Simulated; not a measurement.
**Stack of 1T-PtSe2 under alpha-Ga2Se3 ferroelectric layer, upper layer turned by 180° in a perpendicular field**

Wanted: the out-of-plane response of the stack of 1T-PtSe2 under alpha-Ga2Se3 ferroelectric layer, upper layer turned by 180°. A positive field points along +c.

Main program and level: unnamed code; plane-wave DFT, PBE-D3(BJ), built-in PAW.

## 1. The structure

The cell holds 8 atoms: 5 Se, 1 Pt and 2 Ga. Cell: a = 3.795 Å, b = 3.795 Å, c = 54.838 Å, α = 90.0°, β = 90.0°, γ = 120.0°. Regions: layer 1: 1T-PtSe2, 3 atoms (2 Se and 1 Pt); layer 2: alpha-Ga2Se3 ferroelectric layer, 5 atoms (3 Se and 2 Ga). Vacuum lies along c.

## 2. Relaxation

The starting cell is a guess, so the in-plane lattice and the atoms are relaxed first, with the slab cut off from its images along the normal.

input.yaml

```yaml
crystal:
  lattice:
    - [3.795, 0.0, 0.0]
    - [-1.8975, 3.2865664074, 0.0]
    - [0.0, 0.0, 54.8378662422]
  atoms:
    - { symbol: Se, position: [0.6666666667, 0.3333333333, 0.3911530749] }
    - { symbol: Pt, position: [0.0, 0.0, 0.4118296434] }
    - { symbol: Se, position: [0.3333333333, 0.6666666667, 0.4325062119] }
    - { symbol: Se, position: [0.3333333333, 0.6666666667, 0.4890364931] }
    - { symbol: Ga, position: [0.0, 0.0, 0.5116397802] }
    - { symbol: Se, position: [0.0, 0.0, 0.5557698707] }
    - { symbol: Ga, position: [0.6666666667, 0.3333333333, 0.5860524569] }
    - { symbol: Se, position: [0.3333333333, 0.6666666667, 0.6088469251] }
  periodic: [true, true, false]
kpoints:
  mp_grid: { grid: [12, 12, 1] }
hamiltonian:
  xc: pbe
  dispersion: d3bj
scf:
  occupations: { method: fermi_dirac, width: 0.05 }
  convergence: { dr2_threshold: 1.0e-09 }
relax:
  f_tol: 0.004
  max_steps: 90
  cell: {}
output:
  write_potential: true
  write_density: true
  volumetric_format: npy
```

The run is started by

```bash
$ dft run input.yaml --threads 4 --pin off --max-ram 6144MiB --backend cpu --events-out ev --progress --plain --runs-dir out
```

Numbers of over 12 decimals in the logs are rounded to 6 here.

The log of the run:

```text
Warning: relax.cell: scf.convergence.dr2_threshold = 1e-9 eV is looser than the 1.66226866698e-10 eV advised for a relaxation that steers and ends on the stress (1e-10 eV for each atom of the cell: 8, times the square of relax.cell.stress_2d_tol = 0.05 N/m over 21.9 Å (the atoms' height at the walk's start and 5 Å past either face), 2.279e-2 GPa, over a crystal's default 0.05). What an SCF threshold leaves in a stress goes as its square root, and in the free energy as the threshold itself, and one threshold admits the most on a small cell: [figures from the program's tests cut] Set scf.convergence.dr2_threshold to 1.66226866698e-10 eV or tighter. [rest of the remark cut]
Engine: dft, x86_64-unknown-linux-gnu
Pseudopotentials: kind: paw
Pseudopotential: Se, paw, valence charge 16, recommended cutoff 420 eV (normal), Se.paw
Pseudopotential: Pt, paw, valence charge 18, recommended cutoff 420 eV (normal), Pt.paw
Pseudopotential: Ga, paw, valence charge 13, recommended cutoff 420 eV (normal), Ga.paw
Functional definition: PBE
  parameter kappa = 0.804
  parameter beta = 0.066725
  exchange = pbe_x(kappa = kappa, mu = beta*pi^2/3)
  correlation = pbe_c(beta = beta)
Crystal: 8 atoms, lattice volume = 683.966 Å³
Basis set: ecut = 420 eV, 13395 PW (Γ), exchange–correlation on 54×54×750 points (8 copies of the dense FFT grid, shifted against one another)
Bands: 75, of which v1, the nominal top of the filled ones, is band 62 counted from 1 (61 counted from 0)
Symmetry: 6 space group operations
Space group: P3m1 (ITA 156), of the structure as read, at distance tolerance 8.8e-5 Å
k-points: 19 of 144 (time reversal used)
Non-local potential: Se, projectors of the file, l = 0: 2, l = 1: 2, l = 2: 3, l = 3: 1
Non-local potential: Pt, projectors of the file, l = 0: 3, l = 1: 2, l = 2: 2, l = 3: 1
Non-local potential: Ga, projectors of the file, l = 0: 2, l = 1: 2, l = 2: 3, l = 3: 1
PAW form: soft (Blöchl's): semilocal exchange-correlation on the pseudo side does not see the compensation charge
PAW one-centre angular grid: Se, 590 points (default); XC on 64 Gauss nodes
PAW one-centre angular grid: Pt, 590 points (default); XC on 64 Gauss nodes
PAW one-centre angular grid: Ga, 590 points (default); XC on 64 Gauss nodes
Initial density: superposition of atomic densities (neutral atoms: chi_scale 0, normalization atom), corrected by the library's trained network
Initial wavefunctions: pseudopotential atomic-orbital guess
Functional: x = pbe(κ = 0.804, μ = 0.219515), c = pbe(β = 0.066725)
SCF iter   1: F=—  HF=-47440.126188 eV  |F-HF|=—  |Δ(HF+E_count)|=         —  Δρ=1.68e-3  dr2=2.93e-1  ethr=1.77e-3  ⟨swp⟩=12.2  Hψ=7476  notcnv=0  defer=51
preconditioner: auto → Resta (q_TF=auto, 2.053 Å⁻¹)  ε∞=1.8  [insulator: Δε(μ)=0.894 eV  Ē_g=12.760 eV  σ=0.050 eV  W_gap=1.00  n_scr=112 (ndim 8)  ℏωp=11.5 eV  f_vac=0.721  D(μ)=0.00/eV (n_scr^D=0)  ε∞_Penn≈1.8  vacuum switching on, ρ_ref=1.2e-2 e/Å³]
SCF iter   2: F=—  HF=-47440.446450 eV  |F-HF|=—  |Δ(HF+E_count)|=   3.20e-1  Δρ=8.64e-3  dr2=3.32e1  ethr=2.36e-4  ⟨swp⟩=4.3  Hψ=2707  notcnv=0  defer=119  recentre
preconditioner: auto → LDOS  [metal: Δε(μ)=0.009 eV  Ē_g=12.594 eV  σ=0.050 eV  W_gap=0.04  n_scr=112 (ndim 8)  ℏωp=11.5 eV  f_vac=0.721  D(μ)=5.62/eV (n_scr^D=20)  β→1.0]
SCF iter   3: F=—  HF=-47440.107011 eV  |F-HF|=—  |Δ(HF+E_count)|=   3.39e-1  Δρ=1.34e-3  dr2=2.07e-1  ethr=2.36e-4  ⟨swp⟩=3.8  Hψ=2129  notcnv=0  defer=102
SCF iter   4: F=—  HF=-47440.096570 eV  |F-HF|=—  |Δ(HF+E_count)|=   1.04e-2  Δρ=9.18e-4  dr2=9.10e-2  ethr=1.67e-4  ⟨swp⟩=1.9  Hψ=1722  notcnv=0  defer=103
SCF iter   5: F=—  HF=-47440.090807 eV  |F-HF|=—  |Δ(HF+E_count)|=   5.76e-3  Δρ=3.69e-4  dr2=1.95e-2  ethr=7.34e-5  ⟨swp⟩=2.4  Hψ=1597  notcnv=0  defer=103
SCF iter   6: F=—  HF=-47440.090332 eV  |F-HF|=—  |Δ(HF+E_count)|=   4.76e-4  Δρ=2.19e-4  dr2=7.97e-3  ethr=1.58e-5  ⟨swp⟩=2.4  Hψ=1617  notcnv=0  defer=103
SCF iter   7: F=—  HF=-47440.090199 eV  |F-HF|=—  |Δ(HF+E_count)|=   1.33e-4  Δρ=1.49e-4  dr2=5.99e-3  ethr=6.43e-6  ⟨swp⟩=1.5  Hψ=1443  notcnv=0  defer=102
SCF iter   8: F=—  HF=-47440.089958 eV  |F-HF|=—  |Δ(HF+E_count)|=   2.42e-4  Δρ=1.01e-4  dr2=3.35e-3  ethr=4.83e-6  ⟨swp⟩=1.4  Hψ=1361  notcnv=0  defer=102
SCF iter   9: F=—  HF=-47440.089802 eV  |F-HF|=—  |Δ(HF+E_count)|=   1.56e-4  Δρ=7.05e-5  dr2=1.70e-3  ethr=2.70e-6  ⟨swp⟩=1.5  Hψ=1510  notcnv=0  defer=104
SCF iter  10: F=—  HF=-47440.089638 eV  |F-HF|=—  |Δ(HF+E_count)|=   1.63e-4  Δρ=3.95e-5  dr2=3.16e-5  ethr=1.37e-6  ⟨swp⟩=2.4  Hψ=1631  notcnv=0  defer=103
SCF iter  11: F=—  HF=-47440.089667 eV  |F-HF|=—  |Δ(HF+E_count)|=   2.90e-5  Δρ=2.18e-5  dr2=7.84e-6  ethr=2.55e-8  ⟨swp⟩=3.1  Hψ=2351  notcnv=0  defer=103
SCF iter  12: F=—  HF=-47440.089622 eV  |F-HF|=—  |Δ(HF+E_count)|=   4.49e-5  Δρ=1.37e-5  dr2=2.90e-6  ethr=6.32e-9  ⟨swp⟩=2.9  Hψ=2644  notcnv=0  defer=103
SCF iter  13: F=—  HF=-47440.089623 eV  |F-HF|=—  |Δ(HF+E_count)|=   1.66e-7  Δρ=3.46e-6  dr2=1.51e-7  ethr=2.34e-9  ⟨swp⟩=2.7  Hψ=2232  notcnv=0  defer=103
SCF iter  14: F=—  HF=-47440.089623 eV  |F-HF|=—  |Δ(HF+E_count)|=   1.06e-7  Δρ=1.58e-6  dr2=3.75e-8  ethr=1.22e-10  ⟨swp⟩=3.5  Hψ=2878  notcnv=0  defer=103
SCF iter  15: F=—  HF=-47440.089623 eV  |F-HF|=—  |Δ(HF+E_count)|=   4.45e-8  Δρ=6.74e-7  dr2=3.89e-9  ethr=3.02e-11  ⟨swp⟩=3.2  Hψ=2517  notcnv=0  defer=103
SCF iter  16: F=—  HF=-47440.089623 eV  |F-HF|=—  |Δ(HF+E_count)|=   1.43e-9  Δρ=2.52e-7  dr2=1.50e-9  ethr=3.14e-12  ⟨swp⟩=3.2  Hψ=2481  notcnv=0  defer=103
SCF iter  17: F=-47440.089623 eV  HF=-47440.089623 eV  |F-HF|=1.74e-9  |Δ(HF+E_count)|=  3.71e-10  Δρ=1.13e-7  dr2=1.77e-10  ethr=1.00e-12  ⟨swp⟩=10.6  Hψ=9257  notcnv=0
SCF 1 converged in 17 iterations: F = -47440.089623 eV  dr2 = 1.77e-10
  greatest PAW one-centre occupation: 1.000 electrons in one spin orbital (limit 2), on the Pt atom at site 1 (counted from 0), in its partial waves of l = 0
relax step   1: F+E_penalty+E_count = -47440.08962268 eV  Δ(F+E_penalty+E_count) = +0.000e0 eV  max|allowed force component| = 1.711e0 eV/Å  Δτ_max = 0.0000 Å  P = +2.306 N/m  Ω = 683.966 Å³  fix = [c, alpha, beta]  reactions: c +0.000 N/m  (17 SCF iters, accepted)
Crystal: 8 atoms, lattice volume = 683.738 Å³
Initial density: handed on by an earlier stage of this run
Initial wavefunctions: those handed on with the density
iter 1 solved again at ethr=7.09e-5 eV; its pass at ethr=3.10e-3 eV (dr2=8.80e-2 eV) is discarded
SCF iter   1: F=—  HF=-47440.406661 eV  |F-HF|=—  |Δ(HF+E_count)|=         —  Δρ=4.31e-3  dr2=8.86e-2  ethr=7.09e-5  ⟨swp⟩=4.9  Hψ=7007  notcnv=0  defer=1
[...]
relax step   4: F+E_penalty+E_count = -47440.49979294 eV  Δ(F+E_penalty+E_count) = -1.990e-2 eV  max|allowed force component| = 1.025e-1 eV/Å  Δτ_max = 0.0881 Å  P = -0.971 N/m  Ω = 676.624 Å³  energy of the carried Pulay correction = +3.696e-4 eV  fix = [c, alpha, beta]  reactions: c -0.000 N/m  (13 SCF iters, accepted)
[...]
relax step   5: F+E_penalty+E_count = -47440.50670407 eV  Δ(F+E_penalty+E_count) = -6.911e-3 eV  max|allowed force component| = 5.689e-2 eV/Å  Δτ_max = 0.0690 Å  P = -0.258 N/m  Ω = 670.742 Å³  energy of the carried Pulay correction = +6.686e-4 eV  fix = [c, alpha, beta]  reactions: c -0.000 N/m  (12 SCF iters, accepted)
[...]
relax step   6: F+E_penalty+E_count = -47440.50488049 eV  Δ(F+E_penalty+E_count) = +1.824e-3 eV  max|allowed force component| = 1.517e-1 eV/Å  Δτ_max = 0.0198 Å  P = -0.011 N/m  Ω = 669.542 Å³  energy of the carried Pulay correction = +7.299e-4 eV  fix = [c, alpha, beta]  (11 SCF iters, rejected (line search))
[...]
relax step   7: F+E_penalty+E_count = -47440.50725214 eV  Δ(F+E_penalty+E_count) = -5.481e-4 eV  max|allowed force component| = 1.556e-2 eV/Å  Δτ_max = 0.0099 Å  P = -0.039 N/m  Ω = 669.690 Å³  energy of the carried Pulay correction = +7.223e-4 eV  fix = [c, alpha, beta]  reactions: c -0.000 N/m  (11 SCF iters, accepted)
[...]
relax step   8: F+E_penalty+E_count = -47440.50729968 eV  Δ(F+E_penalty+E_count) = -4.754e-5 eV  max|allowed force component| = 6.929e-4 eV/Å  Δτ_max = 0.0044 Å  P = -0.001 N/m  Ω = 669.473 Å³  energy of the carried Pulay correction = +7.334e-4 eV  fix = [c, alpha, beta]  reactions: c -0.000 N/m  (9 SCF iters, accepted)
Initial wavefunctions: pseudopotential atomic-orbital guess (no wavefunctions were taken with the density)
iter 1 solved again at ethr=5.17e-7 eV; its pass at ethr=3.10e-3 eV (dr2=6.41e-4 eV) is discarded
SCF iter   1: F=—  HF=-47440.506612 eV  |F-HF|=—  |Δ(HF+E_count)|=         —  Δρ=1.47e-5  dr2=2.96e-7  ethr=5.17e-7  ⟨swp⟩=6.1  Hψ=13657  notcnv=0
eigensolver tolerance schedule: the retry pair's looser diagonalisation over-reported the residual by 2162.31 of it (diagonalisation noise at 0.56 of the residual, at the tolerance the schedule requests for it); recorded, not acted on — ethr = c·dr2/N_el stays at c = 1.0e-1
preconditioner: auto → Resta (q_TF=auto, 2.060 Å⁻¹)  ε∞=1.8  [insulator: Δε(μ)=0.574 eV  Ē_g=12.714 eV  σ=0.050 eV  W_gap=0.99  n_scr=112 (ndim 8)  ℏωp=11.7 eV  f_vac=0.713  D(μ)=0.02/eV (n_scr^D=0)  ε∞_Penn≈1.8  vacuum switching on, ρ_ref=1.2e-2 e/Å³]
SCF iter   2: F=—  HF=-47440.506559 eV  |F-HF|=—  |Δ(HF+E_count)|=   5.33e-5  Δρ=1.10e-5  dr2=3.19e-7  ethr=2.39e-10  ⟨swp⟩=5.0  Hψ=4478  notcnv=0
SCF iter   3: F=—  HF=-47440.506559 eV  |F-HF|=—  |Δ(HF+E_count)|=   5.09e-8  Δρ=4.35e-6  dr2=1.09e-7  ethr=2.39e-10  ⟨swp⟩=2.6  Hψ=2695  notcnv=0
SCF iter   4: F=—  HF=-47440.506559 eV  |F-HF|=—  |Δ(HF+E_count)|=   5.87e-9  Δρ=2.35e-6  dr2=1.04e-7  ethr=8.80e-11  ⟨swp⟩=3.0  Hψ=2614  notcnv=0
SCF iter   5: F=—  HF=-47440.506559 eV  |F-HF|=—  |Δ(HF+E_count)|=   1.36e-8  Δρ=4.61e-7  dr2=1.70e-8  ethr=8.38e-11  ⟨swp⟩=2.8  Hψ=1976  notcnv=0
SCF iter   6: F=-47440.506559 eV  HF=-47440.506559 eV  |F-HF|=9.24e-10  |Δ(HF+E_count)|=   1.27e-9  Δρ=3.19e-7  dr2=8.91e-10  ethr=1.00e-12  ⟨swp⟩=14.9  Hψ=11739  notcnv=0
SCF 9 converged in 6 iterations: F = -47440.506559 eV  dr2 = 8.91e-10
relax step   9: F+E_penalty+E_count = -47440.50655915 eV  Δ(F+E_penalty+E_count) = +7.405e-4 eV  max|allowed force component| = 6.764e-4 eV/Å  Δτ_max = 0.0000 Å  P = +0.000 N/m  Ω = 669.473 Å³  fix = [c, alpha, beta]  reactions: c +0.000 N/m  stress off target by 2.66e-4 N/m on what of the cell is left free  SCF on the basis re-selected at this cell (its energy is not comparable with the rows above)  (6 SCF iters)
basis re-selected at this cell: Δ(F+E_penalty+E_count) = +7.405e-4 eV, ΔP = +0.001 N/m vs the last step (what re-selecting the basis moved, of the pressure what is left beyond the Pulay correction that the steps carried, after the strain that the cell walked since its last selection, with what the two solves' SCF thresholds leave and, on support functions, any second-order correction that the steps lacked; it is no m [...]
WARN: The output density's exchange-correlation potential varies sharply where the density is thin. Do not read a vacuum level from v_tot or v_xc, or from such a field of the output density. On a cell that repeats whose density bears no net charge and no dipole along the vacuum's axis use v_es (v_loc + v_h of the components); under efield.dipole_correction with no amplitude use v_es + v_field, which holds any externa [...]
SCF converged after 6 iterations
Free energy (F): -47440.506559 eV
Harris-Foulkes:  -47440.506559 eV  (|F-HF|=9.24e-10)
Internal energy: -47440.506278 eV  (E = F + TS)
E sigma→0 (E₀):  -47440.506418 eV
Entropy (-TS):   -0.000282 eV (-0.035 meV/atom)
Fermi energy:    -5.113524 eV
--- Per-component energies (eV) ---
  E_band       = -4121.385874
  E_kinetic    = 1460.158352
  E_local      = -992802.024730  (includes V_loc(G=0)·N_el)
  E_nonlocal   = -1925.003748
  E_hartree    = 495039.782893
  E_xc         = -919.552361
  E_vxc        = -907.897597  (∫ρ·V_xc dr)
  E_paw        = -22993.693466  (= ΣΔE_a)
  E_vpaw       = -26.192040  (= ΣTr[D̂ρ^β])
  E_aug_tail   = -0.003018  (compensation charges beyond the density's cutoff)
  E_ewald      = 474702.242852
  E_disp       = -2.413052  (pairwise vdW)
  E_smearing   = -0.000282  (= −TS)
  E_closure    = 0.000000  (closes the sum)
  Σ components = -47440.506559   (vs F -47440.506559, Δ=0.00e0)
--- Forces (eV/Å), atoms counted from 1 ---
  atom   1  Se     0.00000000     0.00000000    -0.00053680
  atom   2  Pt     0.00000000    -0.00000000    -0.00027724
  atom   3  Se     0.00000000    -0.00000000    -0.00041606
  atom   4  Se    -0.00000000     0.00000000    -0.00006556
  atom   5  Ga     0.00000000    -0.00000000     0.00067697
  atom   6  Se     0.00000000     0.00000000     0.00017594
  atom   7  Ga     0.00000000    -0.00000000     0.00008516
  atom   8  Se     0.00000000    -0.00000000     0.00036225
  max |Σ_I F_I| component: 4.66e-6 eV/Å
--- 2D stress c σ (N/m, compression-positive) ---
        0.000266      -0.000000       0.000000
        0.000000       0.000266       0.000000
        0.000000       0.000000       0.000000
  P = ½ c Tr σ = 0.0003 N/m
--- Band table (eV; the first three rows and the last of 19) ---
  k-point 0: bands = [... 58 lower, -5.7346, -5.7346, -5.5951, -5.5951, -4.2437, -3.2996, -3.2996, -3.2557, ... 9 higher]
  k-point 1: bands = [... 58 lower, -6.2527, -6.0434, -5.8364, -5.4432, -3.8186, -3.7698, -3.4100, -2.8446, ... 9 higher]
  k-point 2: bands = [... 58 lower, -6.4099, -6.3625, -6.1976, -5.4098, -4.5888, -3.6082, -3.3624, -2.5831, ... 9 higher]
  k-point 18: bands = [... 58 lower, -7.5602, -7.2080, -7.1370, -6.0515, -4.4623, -4.4163, -3.5485, -3.0318, ... 9 higher]
  the weakly bound empty levels are not read free of the cell's end (no_gap_told)
--- Relaxed structure (8 steps of the walk, 7 accepted, 1 SCFs on fresh bases) ---
  F+E_penalty+E_count = -47440.50655915 eV   max|allowed force component| = 6.764e-4 eV/Å   (the final SCF, on the basis selected at the relaxed cell)
  cell:  # Å, volume = 669.4731 Å³
    - [3.754577, -1.4959635100925228e-18, 0]
    - [-1.877288, 3.251559, 0]
    - [0, 0, 54.8378662422]
  atoms:
    - { symbol: Se, position: [0.666667, 0.333333, 0.381490] }
    - { symbol: Pt, position: [-3.63359807080533e-17, -2.2551405187698492e-17, 0.405160] }
    - { symbol: Se, position: [0.333333, 0.666667, 0.428766] }
    - { symbol: Se, position: [0.333333, 0.666667, 0.495304] }
    - { symbol: Ga, position: [-5.0436343181710534e-18, -2.2551405187698492e-17, 0.516674] }
    - { symbol: Se, position: [-8.928534793140125e-18, -2.2551405187698492e-17, 0.559351] }
    - { symbol: Ga, position: [0.666667, 0.333333, 0.588497] }
    - { symbol: Se, position: [0.333333, 0.666667, 0.611591] }
```

Wall time 11 min (4 threads of Intel Xeon at 2.50GHz (Skylake/Cascade Lake), shared host); peak memory 1.9 GiB.

Relaxation path:

| step | energy less that of the first step (eV) | largest force component (eV/Å) | volume (Å³) |
| --- | --- | --- | --- |
| 1 | 0.0000 | 1.7113 | 683.97 |
| 2 | -0.3041 | 0.3837 | 683.74 |
| 3 | -0.3903 | 0.1829 | 680.97 |
| 4 | -0.4102 | 0.1025 | 676.62 |
| 5 | -0.4171 | 0.0569 | 670.74 |
| 6 | -0.4153 | 0.1517 | 669.54 |
| 7 | -0.4176 | 0.0156 | 669.69 |
| 8 | -0.4177 | 0.0007 | 669.47 |
| 9* | -0.4169 | 0.0007 | 669.47 |

Relaxation steps marked * repeat the geometry before them on a plane-wave basis chosen anew for their cell, so energy and pressure can jump there. Relaxation step 6 was tried and not accepted.

Forces are held to the 6 operations that the run works with; a distortion that breaks them can't arise in this run.

| cell as run | before | after | change |
| --- | --- | --- | --- |
| a (Å) | 3.795 | 3.755 | -1.1 % |
| b (Å) | 3.795 | 3.755 | -1.1 % |

The atoms that moved most (Å, along periodic axes as changes of fractional coordinates times the final cell, across vacuum about the mean position):

| atom | dx | dy | dz | length |
| --- | --- | --- | --- | --- |
| Se1 | 0.000 | 0.000 | -0.530 | 0.530 |
| Pt2 | 0.000 | 0.000 | -0.366 | 0.366 |
| Se4 | 0.000 | 0.000 | 0.344 | 0.344 |
| Ga5 | 0.000 | 0.000 | 0.276 | 0.276 |
| Se3 | 0.000 | 0.000 | -0.205 | 0.205 |
| Se6 | 0.000 | 0.000 | 0.196 | 0.196 |
| Se8 | 0.000 | 0.000 | 0.150 | 0.150 |
| Ga7 | 0.000 | 0.000 | 0.134 | 0.134 |

This step gave:

| Item | Value |
| --- | --- |
| energy at zero smearing | -47440.5064 eV |

The lattice constant a goes from 3.795 to 3.755 Å.

(Part 1 of 2 ends here.)

[Logs are printed without paths, hosts, clocks, repeated set-up lines and the standing remarks that a program may print on its own settings, such as how far it seeks lower states.]

[Hosts, paths, dates, database ids (printed as entryN), source tags and the programs' standing remarks are cut or masked in the printed files.]

[Maps of the electrostatic potential energy from the program leave out the sawtooth potential of an applied field or a dipole correction, so their vacuum need not be flat; planar profiles and work functions include it.]
